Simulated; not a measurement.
# Au(100) + 1 ML S (top) / vacuum / Au(100): current against voltage, part 2 of 2

Aim: the current through Au(100) + 1 ML S (top) / vacuum / Au(100) against voltage, with the density solved under bias.

unnamed code; plane-wave DFT, PBE, PAW files; relaxation of a short slab with its outermost layers held (the session's first sound run).

So far. Step 2 (Relaxing the junction's middle): The largest force component on a free atom ends at 0.013 eV/Å, under the tolerance of 0.03, after 3 steps.

## Step 3: Current against voltage

Bulk layers are now laid under and over the relaxed middle, so that the leads repeat exactly. The density is solved on a 7×7 mesh with one point along the slab's normal, since vacuum closes the cell; the transmission takes a finer 14×14 mesh, because tunnelling weighs small parts of the zone. The current is taken at 300 K, and the energy step of 0.036 eV resolves that Fermi function; the density is filled with the wider smearing of 0.1 eV, which the coarser mesh needs. The outer part of each lead acts as a reservoir. Both signs of the bias are run because the two electrodes differ.

This step: plane-wave DFT, PBE, PAW files; density and current solved under bias between two reservoirs (Landauer), middle relaxed in a short slab, bulk layers laid on.

System of this step: Au(100) + 1 ML S (top) / vacuum / Au(100). The cell holds 26 atoms: 25 Au and 1 S. Its edges and angles: a = 2.884 Å, b = 2.884 Å, c = 67.765 Å, α = 90.0°, β = 90.0°, γ = 90.0°. It derives from Au. Regions: left lead, 14 atoms (13 Au and 1 S); right lead, 12 atoms (12 Au). Vacuum lies along c.

The input, input.yaml:

```yaml
crystal:
  lattice:
    - [2.8837582304, 0.0, 0.0]
    - [0.0, 2.8837582304, 0.0]
    - [0.0, 0.0, 67.7651091279]
  atoms:
    - { symbol: Au, position: [0.0, 0.0, 0.1032979964] }
    - { symbol: Au, position: [0.5, 0.5, 0.1333890717] }
    - { symbol: Au, position: [0.0, 0.0, 0.163480147] }
    - { symbol: Au, position: [0.5, 0.5, 0.1935712223] }
    - { symbol: Au, position: [0.0, 0.0, 0.2236622975] }
    - { symbol: Au, position: [0.5, 0.5, 0.2537533728] }
    - { symbol: Au, position: [0.0, 0.0, 0.2838444481] }
    - { symbol: Au, position: [0.5, 0.5, 0.3139355234] }
    - { symbol: Au, position: [0.0, 0.0, 0.3440265986] }
    - { symbol: Au, position: [0.5, 0.5, 0.3741176739] }
    - { symbol: Au, position: [0.0, 0.0, 0.4042087492] }
    - { symbol: Au, position: [0.5, 0.5, 0.4361517376] }
    - { symbol: Au, position: [0.0, 0.0, 0.4678273229] }
    - { symbol: S, position: [0.0, 0.0, 0.5027389636] }
    - { symbol: Au, position: [0.0, 0.0, 0.5644752823] }
    - { symbol: Au, position: [0.5, 0.5, 0.5957912508] }
    - { symbol: Au, position: [0.0, 0.0, 0.6258823261] }
    - { symbol: Au, position: [0.5, 0.5, 0.6559734014] }
    - { symbol: Au, position: [0.0, 0.0, 0.6860644766] }
    - { symbol: Au, position: [0.5, 0.5, 0.7161555519] }
    - { symbol: Au, position: [0.0, 0.0, 0.7462466272] }
    - { symbol: Au, position: [0.5, 0.5, 0.7763377025] }
    - { symbol: Au, position: [0.0, 0.0, 0.8064287777] }
    - { symbol: Au, position: [0.5, 0.5, 0.836519853] }
    - { symbol: Au, position: [0.0, 0.0, 0.8666109283] }
    - { symbol: Au, position: [0.5, 0.5, 0.8967020036] }
kpoints:
  mp_grid: { grid: [7, 7, 1] }
hamiltonian:
  xc: pbe
scf:
  occupations: { method: fermi_dirac, width: 0.1 }
  max_iter: 80
output:
  current_voltage:
    leads: [[4, 6], [20, 22]]
    bias: [0.5, -0.5, 1.0, -1.0]
    kmesh: [14, 14]
    de: 0.036
    electrode_ends: [13, 14]
  write_potential: true
  write_density: true
  volumetric_format: npy
  elf: true
```

On the command line:

```bash
dft run input.yaml --threads 4 --pin off --max-ram 15360MiB --backend cpu --events-out ev --progress --plain --runs-dir out
```

Numbers of over 12 decimals in the logs are rounded to 6 here.

The log of the run:

```text
[...]
Crystal: 26 atoms, lattice volume = 563.539 Å³
Basis set: ecut = 420 eV, 10983 PW (Γ)
Bands: 289, of which v1, the nominal top of the filled ones, is band 241 counted from 1 (240 counted from 0)
Symmetry: 8 space group operations
[...]
k-points: 10 of 49
[...]
SCF iter   1: F=—  HF=-329633.305911 eV  |F-HF|=—  |Δ(HF+E_count)|=         —  Δρ=7.35e-3  dr2=3.43e1  ethr=1.77e-3  ⟨swp⟩=6.1  Hψ=10877  notcnv=0  defer=129
[...]
SCF iter   9: F=-329633.001897 eV  HF=-329633.001897 eV  |F-HF|=4.28e-8  |Δ(HF+E_count)|=   7.16e-9  Δρ=1.09e-6  dr2=4.97e-8  ethr=2.08e-11  ⟨swp⟩=13.1  Hψ=12501  notcnv=0
SCF 1 converged in 9 iterations: F = -329633.001897 eV  dr2 = 4.97e-8
[...]
bias +0 V, iteration  1: dr2 1.69e-1 eV, mean Fermi level 14.6853 eV
bias +0 V, iteration  2: dr2 1.33e-2 eV, mean Fermi level 14.6830 eV
bias +0 V, iteration  3: dr2 3.41e-3 eV, mean Fermi level 14.6856 eV
bias +0 V, iteration  4: dr2 3.20e-4 eV, mean Fermi level 14.6868 eV
bias +0 V, iteration  5: dr2 1.16e-5 eV, mean Fermi level 14.6871 eV
bias +0 V, iteration  6: dr2 6.24e-7 eV, mean Fermi level 14.6872 eV
bias +0 V, iteration  7: dr2 1.47e-7 eV, mean Fermi level 14.6872 eV
bias +0 V, iteration  8: dr2 2.70e-8 eV, mean Fermi level 14.6872 eV
bias +0.5 V, iteration  1: dr2 5.25e1 eV, mean Fermi level 14.6503 eV
bias +0.5 V, iteration  2: dr2 8.29e0 eV, mean Fermi level 14.6569 eV
bias +0.5 V, iteration  3: dr2 1.29e-2 eV, mean Fermi level 14.6747 eV
bias +0.5 V, iteration  4: dr2 1.86e-3 eV, mean Fermi level 14.6722 eV
bias +0.5 V, iteration  5: dr2 6.05e-5 eV, mean Fermi level 14.6716 eV
bias +0.5 V, iteration  6: dr2 1.98e-5 eV, mean Fermi level 14.6717 eV
bias +0.5 V, iteration  7: dr2 7.12e-7 eV, mean Fermi level 14.6718 eV
bias +0.5 V, iteration  8: dr2 9.25e-8 eV, mean Fermi level 14.6718 eV
bias -0.5 V, iteration  1: dr2 2.75e-3 eV, mean Fermi level 14.7028 eV
bias -0.5 V, iteration  2: dr2 7.78e-5 eV, mean Fermi level 14.7034 eV
bias -0.5 V, iteration  3: dr2 4.11e-6 eV, mean Fermi level 14.7036 eV
bias -0.5 V, iteration  4: dr2 2.95e-6 eV, mean Fermi level 14.7038 eV
bias -0.5 V, iteration  5: dr2 2.78e-8 eV, mean Fermi level 14.7037 eV
bias +1 V, iteration  1: dr2 7.91e-2 eV, mean Fermi level 14.6550 eV
bias +1 V, iteration  2: dr2 4.71e-3 eV, mean Fermi level 14.6545 eV
bias +1 V, iteration  3: dr2 3.17e-3 eV, mean Fermi level 14.6565 eV
bias +1 V, iteration  4: dr2 1.29e-5 eV, mean Fermi level 14.6560 eV
bias +1 V, iteration  5: dr2 9.07e-6 eV, mean Fermi level 14.6563 eV
bias +1 V, iteration  6: dr2 5.89e-7 eV, mean Fermi level 14.6562 eV
bias +1 V, iteration  7: dr2 1.01e-7 eV, mean Fermi level 14.6562 eV
bias +1 V, iteration  8: dr2 1.76e-8 eV, mean Fermi level 14.6562 eV
bias -1 V, iteration  1: dr2 6.94e-2 eV, mean Fermi level 14.7202 eV
bias -1 V, iteration  2: dr2 4.76e-3 eV, mean Fermi level 14.7192 eV
bias -1 V, iteration  3: dr2 6.37e-4 eV, mean Fermi level 14.7201 eV
bias -1 V, iteration  4: dr2 6.58e-5 eV, mean Fermi level 14.7208 eV
bias -1 V, iteration  5: dr2 3.49e-6 eV, mean Fermi level 14.7206 eV
bias -1 V, iteration  6: dr2 1.63e-6 eV, mean Fermi level 14.7205 eV
bias -1 V, iteration  7: dr2 2.28e-7 eV, mean Fermi level 14.7205 eV
bias -1 V, iteration  8: dr2 1.36e-8 eV, mean Fermi level 14.7206 eV
transmission: 159 of 1584 steps passed
transmission: 320 of 1584 steps passed
[...]
transmission: 1656 of 1656 steps passed
[...]
SCF converged after 9 iterations
Free energy (F): -329633.001897 eV
[...]
Internal energy: -329632.751326 eV  (E = F + TS)
E sigma→0 (E₀):  -329632.876612 eV
Entropy (-TS):   -0.250571 eV (-9.637 meV/atom)
Fermi energy:    14.671027 eV
[...]
--- Band table (eV; the first three rows and the last of 10) ---
  k-point 0: bands = [... 237 lower, 12.9254, 12.9270, 12.9749, 12.9856, 12.9856, 13.0330, 13.0330, 13.0549, ... 44 higher]
  k-point 1: bands = [... 237 lower, 12.8765, 12.8888, 12.9568, 13.0183, 13.0191, 13.0252, 13.4732, 13.7106, ... 44 higher]
  k-point 2: bands = [... 237 lower, 12.9093, 12.9146, 12.9178, 13.1652, 13.2315, 13.9478, 14.1224, 14.8580, ... 44 higher]
  k-point 9: bands = [... 237 lower, 16.7875, 16.8149, 17.1483, 17.3136, 17.3730, 17.3988, 17.6957, 17.9204, ... 44 higher]
--- Current–voltage curve ---
  leads      : [4, 6] from 7.00 to 27.39 and [20, 22] from 40.37 to 60.77 Å, reservoirs outside 19.98 and 47.79
  electrodes : end at 34.07 and 38.25 Å
  density    : 311 bands, filled at a thermal energy of 1.000e-1 eV; current at 300 K
  bias (V)   current (A)   every other point   every other energy   edges, levels   drop (V)   electrons moved   misfit (meV)   iterations
        +0      0.0000e0            0.0000e0             0.0000e0        0.0000e0     +0.000            0.00e0          112.8   8
      +0.5     1.8262e-6           1.7254e-6            1.8293e-6      9.1987e-12     +0.479           1.03e-2          112.1   8
      -0.5    -1.6080e-6          -1.5429e-6           -1.6082e-6      1.8633e-14     -0.481          -1.05e-2          111.3   5
        +1     4.1273e-6           4.1986e-6            4.1217e-6      9.7744e-13     +0.948           2.02e-2          113.3   8
        -1    -3.1038e-6          -2.9818e-6           -3.1050e-6      5.0515e-12     -0.964          -2.10e-2          108.8   8
  At 0 V the conductance is 3.3980e-6 S, 4.0860e13 S/m².
```

Wall time 11 min (4 threads of Intel Xeon Platinum 8488C (Sapphire Rapids), shared host); peak memory 4.4 GiB; 37 min of CPU time.

This run has no spin polarisation although its electron count is odd.

This step gave:

```yaml
free_energy: -329633.0019 eV
energy_at_zero_smearing: -329632.8766 eV
fermi_energy: 14.67 eV
conductance_at_0_v: 4.09e13 S/m²
conductance_at_0_v_per_cell: 0.04386 G₀
current_at_0p5_v: 1.83e-6 A
voltage_drop_at_0p5_v: 0.4793 V
current_at_minus_0p5_v: -1.61e-6 A
voltage_drop_at_minus_0p5_v: -0.4813 V
current_at_1_v: 4.13e-6 A
voltage_drop_at_1_v: 0.9479 V
current_at_minus_1_v: -3.10e-6 A
voltage_drop_at_minus_1_v: -0.9643 V
cell_area: 8.316 Å²
i_v_at_the_lowest_positive_bias_per_cell: 0.04714 G₀
```

Cell area 8.316 Å². Table of current through one cell, I by bias:

```
bias (V)  current through one cell, I (μA)
  -1.000                             -3.10
  -0.500                             -1.61
   0.000                                 0
   0.500                              1.83
   1.000                              4.13
```

Curves for up to five of the biases; the window between the two Fermi levels is ±V/2. Transmission per spin, zone mean against energy, zero at the mean Fermi level; read off at these points:

```
energy (eV)     0 V   0.5 V  -0.5 V     1 V    -1 V
     -0.792       -       -       -  0.0443  0.0380
     -0.720       -       -       -  0.0441  0.0389
     -0.648       -       -       -  0.0426  0.0372
     -0.612       -       -       -  0.0419  0.0358
     -0.540       -  0.0567  0.0394  0.0577  0.0387
     -0.468       -  0.0443  0.0387  0.0516  0.0366
     -0.396       -  0.0463  0.0361  0.0468  0.0379
     -0.360       -  0.0590  0.0351  0.0532  0.0384
     -0.288  0.0438  0.0471  0.0400  0.0528  0.0385
     -0.216  0.0419  0.0448  0.0388  0.0460  0.0392
     -0.144  0.0396  0.0492  0.0409  0.0712  0.0392
     -0.108  0.0400  0.0530  0.0411  0.0577  0.0396
     -0.036  0.0437  0.0480  0.0414  0.0511  0.0399
      0.000  0.0441  0.0460  0.0415  0.0500  0.0401
      0.036  0.0440  0.0456  0.0422  0.0507  0.0403
      0.108  0.0446  0.0429  0.0424  0.0608  0.0406
      0.144  0.0447  0.0459  0.0428  0.0556  0.0388
      0.216  0.0444  0.0485  0.0432  0.0512  0.0414
      0.288  0.0459  0.0484  0.0437  0.0493  0.0417
      0.360       -  0.0489  0.0443  0.0459  0.0423
      0.396       -  0.0489  0.0445  0.0515  0.0424
      0.468       -  0.0498  0.0451  0.0574  0.0426
      0.540       -  0.0504  0.0455  0.0522  0.0433
      0.612       -       -       -  0.0528  0.0441
      0.648       -       -       -  0.0493  0.0452
      0.720       -       -       -  0.0525  0.0442
      0.792       -       -       -  0.0542  0.0448
```

Table of open channels of the leads at 0 V, zone mean by energy, zero at the Fermi level:

```
energy (eV)  channels left  channels right
     -0.288          0.883           0.883
     -0.252          0.862           0.862
     -0.216          0.862           0.883
     -0.180          0.883           0.883
     -0.144          0.903           0.903
     -0.108          0.903           0.903
     -0.072          0.903           0.903
     -0.036          0.923           0.923
      0.000          0.944           0.944
      0.036          0.944           0.944
      0.072          0.944           0.944
      0.108          0.944           0.944
      0.144          0.944           0.944
      0.180          0.944           0.944
      0.216          0.964           0.944
      0.252          0.985           0.944
      0.288          0.985           0.985
```

Table of Hartree potential energy less that at 0 V, planar mean by z:

```
z (Å)  0.5 V (eV)  -0.5 V (eV)  1 V (eV)  -1 V (eV)
  0.0     -0.0223       0.0112   -0.0446     0.0236
  2.5      0.0924       -0.102     0.184     -0.204
  5.0       0.203       -0.207     0.406     -0.414
  7.5       0.232       -0.230     0.464     -0.460
 10.0       0.233       -0.232     0.465     -0.463
 12.5       0.231       -0.231     0.460     -0.464
 15.0       0.228       -0.228     0.453     -0.455
 17.5       0.226       -0.223     0.450     -0.447
 20.0       0.225       -0.222     0.448     -0.445
 22.5       0.225       -0.224     0.447     -0.450
 25.0       0.225       -0.225     0.445     -0.451
 27.5       0.226       -0.227     0.446     -0.454
 30.0       0.226       -0.228     0.442     -0.457
 32.5       0.221       -0.226     0.421     -0.453
 35.0       0.184       -0.182     0.367     -0.363
 37.5      -0.241        0.245    -0.470      0.491
 40.0      -0.250        0.252    -0.488      0.502
 42.5      -0.256        0.258    -0.501      0.515
 45.0      -0.254        0.257    -0.499      0.514
 47.5      -0.253        0.258    -0.499      0.517
 50.0      -0.253        0.258    -0.500      0.517
 52.5      -0.260        0.262    -0.516      0.524
 55.0      -0.264        0.265    -0.528      0.529
 57.5      -0.264        0.266    -0.529      0.532
 60.0      -0.263        0.265    -0.527      0.531
 62.5      -0.249        0.246    -0.498      0.493
 65.0      -0.148        0.138    -0.295      0.276
 67.5     -0.0344       0.0233   -0.0687     0.0477
```

ELF in the ca plane at fractional y = 0.000, with atoms of Au and S within 0.2 Å of it. It is the smooth field of the valence electrons, not physical close to the nuclei.

Ten even steps from '0' (0.01) to '9' (0.88), each cell a mean:
```
11113567652111123577644872599710024567653111
11112455532111122455533788998510023455532111
22222233322122222233322468875200012333322112
22222222222222221222211124431000011222221222
22222222222222222223221246653100012222221122
11122345432111222345433689997400012344432111
11112466642111122566634886799610023566642111
11113578753111123578644960299720024678653111
```
Columns run along c (16.0 Å, from fractional 0.37 to 0.60 of the cell), rows up along a (2.9 Å). Atoms in or near the plane, at fractional coordinates: Au at (0.40, 0.00), Au at (0.47, 0.00), S at (0.50, 0.00), Au at (0.56, 0.00).

Valence density in the ca plane at fractional y = 0.000, with atoms of Au and S within 0.2 Å of it. It is the smooth field of the valence electrons, not physical close to the nuclei.

Ten even steps from '0' (0 e/Å³) to '9' (14 e/Å³), each cell a mean:
```
00000268510000000268510000000000000268510000
00000023200000000123200000000000000123200000
00000000000000000000000000000000000000000000
00000000000000000000000000000000000000000000
00000000000000000000000000000000000000000000
00000011100000000011100000000000000011100000
00000145410000000145310000000000000145310000
00000279620000000389610000000000000379610000
```
Columns run along c (16.0 Å, from fractional 0.37 to 0.60 of the cell), rows up along a (2.9 Å). Atoms in or near the plane, at fractional coordinates: Au at (0.40, 0.00), Au at (0.47, 0.00), S at (0.50, 0.00), Au at (0.56, 0.00).

Electrostatic potential energy in the ca plane at fractional y = 0.000, with atoms of Au and S within 0.2 Å of it. With pseudopotentials it is smooth inside the atoms' cores, unlike the true potential.

Ten even steps from '0' (-35 eV) to '9' (20 eV), each cell a mean:
```
99997200038999997200048622238999997200048999
99998621268999998521378853369999998521379999
99999876789999999876789988899999999876789999
99999998999999999998999999999999999998999999
99999988899999999988899998999999999988899999
99999743579999998743589875689999999743589999
99998400048999997300158732258999998300158999
99997200027999996100037523338999997100038999
```
Columns run along c (16.0 Å, from fractional 0.37 to 0.60 of the cell; values clipped at the 3rd and 97th percentile), rows up along a (2.9 Å). Atoms in or near the plane, at fractional coordinates: Au at (0.40, 0.00), Au at (0.47, 0.00), S at (0.50, 0.00), Au at (0.56, 0.00).

The biased cycles converged, and the potential of a lead differs from one period to the next by at most 113 meV, more than the few hundredths of an eV wanted.

By hand: at 1 V the transmission averages 0.0529 per spin between −V/2 and V/2, so I ≈ G0 T V = 7.748×10⁻⁵ S × 0.0529 × 1 V = 4.1e-6 A, against 4.1e-6 A from the program's sum.

## Step 4: Slope of the curve

This step: plane-wave DFT, PBE, PAW files; density and current solved under bias between two reservoirs (Landauer), differences of the sweep.

dI/dV by differences against bias:

```
bias (V)  dI/dV by differences (G0 a cell)
  -0.750                            0.0386
  -0.250                            0.0415
   0.250                            0.0471
   0.750                            0.0594
```

Rectification, by row:

```
|V| (V)  I(+V) / |I(-V)|
    0.5            1.136
      1             1.33
```

## Step 5: Summary of results

```
conductance at 0 V        : 4.1e13 S/m²
current density at -1 V   : -3.73e13 A/m²
current density at -0.5 V : -1.93e13 A/m²
current density at 0.5 V  : 2.20e13 A/m²
current density at 1 V    : 4.96e13 A/m²
voltage drop at 1 V       : 0.948 V
```

**Reading.** The junction passes 5.0e13 A/m² at 1 V and has a conductance of 4.1e13 S/m² at 0 V. With 0.044 G0 per surface cell the junction is in the tunnelling regime. 94.8 % of the bias falls between the cuts in the two leads at 1 V, the rest at the reservoirs. From 0.5 to 1 V in size, I/V changes by a factor of 1.1 on the positive branch (near linear) and 0.97 on the negative one (near linear). At ±1 V the current is 1.3 times larger when the lower lead has the higher Fermi level, and the half mesh gives the same sense (1.4). The leads' potential fails to repeat by up to 113 meV, more than the few hundredths of an eV wanted. On every other k-point the current differs by up to 5.5 % (at 0.5 V), a sign, though no proof, that the mesh serves. After relaxation the S layer stands 2.4 Å over the lower face and 4.2 Å under the upper one. A full monolayer in a 1×1 cell is an idealisation; many of these adsorbates order at lower coverage. Spin-orbit coupling is left out, which matters for Au.

[Logs are printed without paths, hosts, clocks, repeated set-up lines and the standing remarks that a program may print on its own settings, such as how far it seeks lower states.]

[Hosts, paths, dates, database ids (printed as entryN), source tags and the programs' standing remarks are cut or masked in the printed files.]
